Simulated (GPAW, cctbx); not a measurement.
# Bonding in BaOsO3 as X-rays see it

Question: by how much does bonding change the X-ray structure factors of BaOsO3, how firmly does DFT give the change, and what does a routine refinement make of it?

The structure was built from the perovskite structure type, with a starting volume within about 10 % of a database entry's, and then relaxed; it need not be the stable form. All numbers below are calculated.

**1. Find the equilibrium geometry**

The density hangs on the geometry, so cell and atoms are relaxed first, with the symmetry held. The cutoff is set higher than for the density because stress converges slowly with plane waves.

Settings: GPAW 26.7.0, PBE, 900 eV, 4×4×4 k-points, Fermi–Dirac width 0.05 eV, BFGS to 0.03 eV/Å.

```text
cell
1.0
     4.169892391    0.000000000    0.000000000
     0.000000000    4.169892391    0.000000000
     0.000000000    0.000000000    4.169892391
Ba Os O
1 1 3
Direct
0.000000000 0.000000000 0.000000000
0.500000000 0.500000000 0.500000000
0.000000000 0.500000000 0.500000000
0.500000000 0.000000000 0.500000000
0.500000000 0.500000000 0.000000000
```

```console
$ OMP_NUM_THREADS=1 mpirun -n 4 gpaw python run.py > gpaw.log
```

```text
BFGS:    0      -36.665105        1.236770
BFGS:    1      -36.727626        1.123490
BFGS:    2      -36.983696        0.048267
BFGS:    3      -36.984053        0.007397
cell  4.0374 4.0374 4.0374  90.00 90.00 90.00
volume 65.810 A^3, largest force 0.000 eV/A, largest stress 0.09 GPa
```

After 3 steps the volume has changed by -9.2 % and the energy by -0.319 eV; the largest stress left is 0.09 GPa. It took 27 s on 4 cores of Arm Neoverse V2 (shared host), peak memory 0.85 GiB.

Relaxed structure: Pm-3m (no. 221), a = 4.0374 Å, b = 4.0374 Å, c = 4.0374 Å, α = 90.00°, β = 90.00°, γ = 90.00°.

| atom | mult. | x | y | z |
| --- | --- | --- | --- | --- |
| Os1 | 1 | 1/2 | 1/2 | 1/2 |
| Ba1 | 1 | 0 | 0 | 0 |
| O1 | 3 | 0 | 1/2 | 1/2 |

**2. The all-electron density**

X-rays see the whole electron density, so the PAW density is rebuilt with its core regions. Subtracting spherical free atoms from the same code cancels the cores and leaves the deformation density Δρ, the part due to bonding.

Settings: PBE, 550 eV, 5×5×5 k-points, Fermi–Dirac width 0.05 eV; primitive cell of 5 atoms.

```console
$ OMP_NUM_THREADS=1 mpirun -n 4 gpaw python run.py > gpaw.log
```

```text
|iter:   1|       0s |  -39.528360 | +0.16 |       |
|iter:   2|       0s |  -38.463169 | -1.60 | -0.98 |
|iter:   3|       0s |  -36.296557 | -0.67 | -1.05 |
...
|iter:   8|       2s |  -36.292621c| -6.26 | -3.80 |
|iter:   9|       2s |  -36.292622c| -6.79 | -4.28c|
|iter:  10|       3s |  -36.292622c| -7.88c| -5.07c|
```

```text
grid (48, 48, 48)  electrons 156.000  moved by bonding 1.307 e
deformation density beyond 0.5 A of the nuclei: max 0.444, min -0.774 e/A^3
atom        x       y       z   Voronoi charge  moment
Os1    0.5000  0.5000  0.5000      0.417       0.00
Ba2    0.0000  0.0000  0.0000      0.151       0.00
O 3    0.0000  0.5000  0.5000     -0.190       0.00
O 4    0.5000  0.0000  0.5000     -0.190       0.00
O 5    0.5000  0.5000  0.0000     -0.190       0.00
mean inner potential of superposed free atoms 25.530 V
total magnetic moment 0.000 muB
```

Deformation density in a plane through the shortest contact of the Os atom at the origin, in 0.01 e/Å³ (clipped at ±99); x from -1.6 to 3.6 Å, y from 2.4 down to -2.4 Å:

```text
 -3  -2   3  10   .   .  11   4  -2  -3  -3  -3  -3  -1   5  11
 -3  -1   6  16   .   .  17   6  -1  -3  -4  -4  -3   0   7  18
 -3  -2   3   9  -1   .  10   4  -2  -3  -3  -3  -3  -1   5  11
 -2  -3  -2   2   5   5   3  -2  -3  -2  -1  -1  -2  -3  -1   4
  5   0  -4  -7 -30 -37  -8  -5  -2   4   6   6   3  -3  -5 -11
 11   6 -11   0 -13   .   7 -13   4  10   .  12  10   0 -13  12
-14   8 -28 -76   .   . -68 -39   5  -1   .   .   8   0 -50 -45
 11   6 -11   0 -13   .   7 -13   4  10   .  12  10   0 -13  12
  5   0  -4  -7 -30 -37  -8  -5  -2   4   6   6   3  -3  -5 -11
 -2  -3  -2   2   5   5   3  -2  -3  -2  -1  -1  -2  -3  -1   4
 -3  -2   3   9  -1   .  10   4  -2  -3  -3  -3  -3  -1   5  11
 -3  -1   6  16   .   .  17   6  -1  -3  -4  -4  -3   0   7  18
 -3  -2   3  10   .   .  11   4  -2  -3  -3  -3  -3  -1   5  11
```

Atoms in or within 0.15 Å of the plane: Os (0.0, 0.0), O (2.0, 0.0), O (0.0, 2.0), O (0.0, -2.0) Å. Dots mark points within about 0.45 Å of a nucleus; large values next to them are atomic features.

O gains most (-0.19 e) and Os loses most (+0.42 e); O is the most electronegative element, but the order of the others doesn't follow electronegativity. Such charges fall far short of formal ones, since overlapping free atoms already put density on their neighbours. Along the shortest contact from the Os atom at the map's origin, Os–O at 2.02 Å, Δρ is -0.12 e/Å³ at the midpoint and highest, +0.12, 1.39 Å from Os (points within 0.5 Å of a nucleus left out): density leaves the middle of this contact. At the midpoints of other shortest contacts it is 0.00 (Ba–O, 2.85 Å) and -0.03 (O–O, 2.85 Å) e/Å³. Point values carry grid noise of about 0.01 e/Å³. The run needed 10 iterations, 7.5 s.

**3. From the density to structure factors**

The Fourier components of Δρ, added to those of the free atoms, give the static X-ray structure factors; the Mott–Bethe relation turns them into the Fourier components V of the potential that fast electrons feel.

```text
static structure factors of the conventional cell: F in electrons, V (Mott-Bethe) in volts
   h  k  l      d  |F| table  |F| free   |F| DFT   change   |V| free  |V| DFT  change %
   0  1  0  4.0374    27.461    27.361    27.391    0.030     0.726    0.691     -4.7
   0  1  1  2.8549   106.293   106.317   105.953   -0.364    10.038   10.244      2.1
   1  1  1  2.3310     3.350     3.382     2.627   -0.755     2.793    2.508    -10.2
   0  2  0  2.0187   116.835   116.703   117.068    0.365    11.153   11.050     -0.9
   0  2  1  1.8056    23.186    23.029    23.180    0.151     1.129    1.094     -3.0
   1  2  1  1.6483    91.191    91.120    91.102   -0.019     6.221    6.225      0.1
   0  2  2  1.4274   100.221   100.144   100.207    0.062     7.926    7.918     -0.1
   1  2  2  1.3458    20.542    20.484    20.610    0.126     0.948    0.932     -1.7
   0  3  0  1.3458    20.542    20.484    20.293   -0.191     0.948    0.972      2.5
   0  3  1  1.2767    82.214    82.155    82.058   -0.097     4.751    4.762      0.2
   1  3  1  1.2173     7.821     7.776     7.809    0.033     1.215    1.219      0.3
   2  2  2  1.1655    89.844    89.850    89.950    0.101     6.258    6.249     -0.2
   0  3  2  1.1198    18.599    18.616    18.619    0.003     0.819    0.819     -0.0
   1  3  2  1.0790    75.710    75.688    75.774    0.086     3.918    3.911     -0.2
```

The largest X-ray change is -0.76 e on 111, 22.3 % of |F|. For electrons V goes as (Z − F)/g², and among components above 0.1 V the largest relative change is this: |V| of 111 moves by -10.2 % (2.79 to 2.51 V) against -22.3 % in |F|. The tabulated Hartree–Fock atoms differ from the free DFT atoms by up to 0.16 e, so the choice of reference atom matters too.

**4. Which functional?**

The same geometry is run with other functionals, to see whether the bonding signal is larger than the spread between approximations. Free atoms are LDA for LDA and PBE otherwise. Any other changed setting is in the row's label.

| run | ΔF 111 (e) | ΔF 020 (e) | ΔF 011 (e) | q(O) (e) | moved (e) | time |
| --- | --- | --- | --- | --- | --- | --- |
| PBE | -0.755 | +0.365 | -0.364 | -0.190 | 1.307 | 7.5 s |
| LDA | -0.713 | +0.321 | -0.361 | -0.186 | 1.242 | 7 s |
| RPBE | -0.777 | +0.385 | -0.357 | -0.188 | 1.357 | 7.5 s |

At the base's settings ΔF(111) spans -0.777 to -0.713 e, a spread of 8 % of the PBE value; over the three listed reflections the spread is at most 18 %, so sign and size hold across the functionals. Times are from shared hosts.

**5. What a spherical-atom refinement makes of it**

Routine crystallography fits spherical atoms. To see the bias, intensities are simulated from tabulated atoms plus the DFT change ΔF, so that bonding alone can misfit (4336 reflections of the full sphere, merged to the counts below, to 0.4 Å, 1 % proportional noise plus counting noise, assumed isotropic U as listed, Δρ smeared by the mean U) and refined with cctbx over different ranges.

```csv
range,data,R1,GooF,U Os1 (true 0.0059),U Ba1 (true 0.0067),U O1 (true 0.0125),largest shift (Å),"Δρ max, min (e/Å³)"
all data,146,0.0027,1.38,0.0059,0.0067,0.0125,0.0000,"0.32, -0.55"
"low resolution, d > 0.84",23,0.0030,2.47,0.0059,0.0067,0.0127,0.0000,"0.16, -0.23"
"high order, d < 0.75",116,0.0024,1.03,0.0059,0.0067,0.0125,0.0000,"0.21, -0.23"
"occupancies free, d > 0.7",36,0.0030,2.13,0.0059,0.0067,0.0138,0.0000,"0.27, -0.43"
```

With all data GooF is 1.38, so the misfit of spherical atoms stands above the noise; the top residual peak lies 0.68 Å from Os and 1.72 Å from O. No U is off by more than 3 s.u. at low resolution. Symmetry fixes every coordinate, so the shifts are zero by construction. With Os1 held at 1 and the scale free, the other occupancies refine to Ba1 1.001(0.002) and O1 1.033(0.012), within three s.u. of full.

**6. Answer**

Bonding moves 1.31 e in the primitive cell of BaOsO3 and changes the structure factors of the conventional cell in the table above by at most 0.76 e (111, 22.3 %). The shortest bond, Os–O, has Δρ = -0.12 e/Å³ at its midpoint, a depletion. At the base's settings ΔF(111) spans -0.777 to -0.713 e, a spread of 8 % of the PBE value; over the three listed reflections the spread is at most 18 %, so sign and size hold across the functionals. With all data GooF is 1.38, so the misfit of spherical atoms stands above the noise. Limits: static density, frozen cores, no spin–orbit coupling.

[Outputs are excerpts: Python notices, other lines and further rows are left out; steps that failed or that the build refused (PBEsol, TPSS) are not shown.]

[Logs are printed without paths, hosts, clocks, repeated set-up lines and the standing remarks that a program may print on its own settings, such as how far it seeks lower states.]
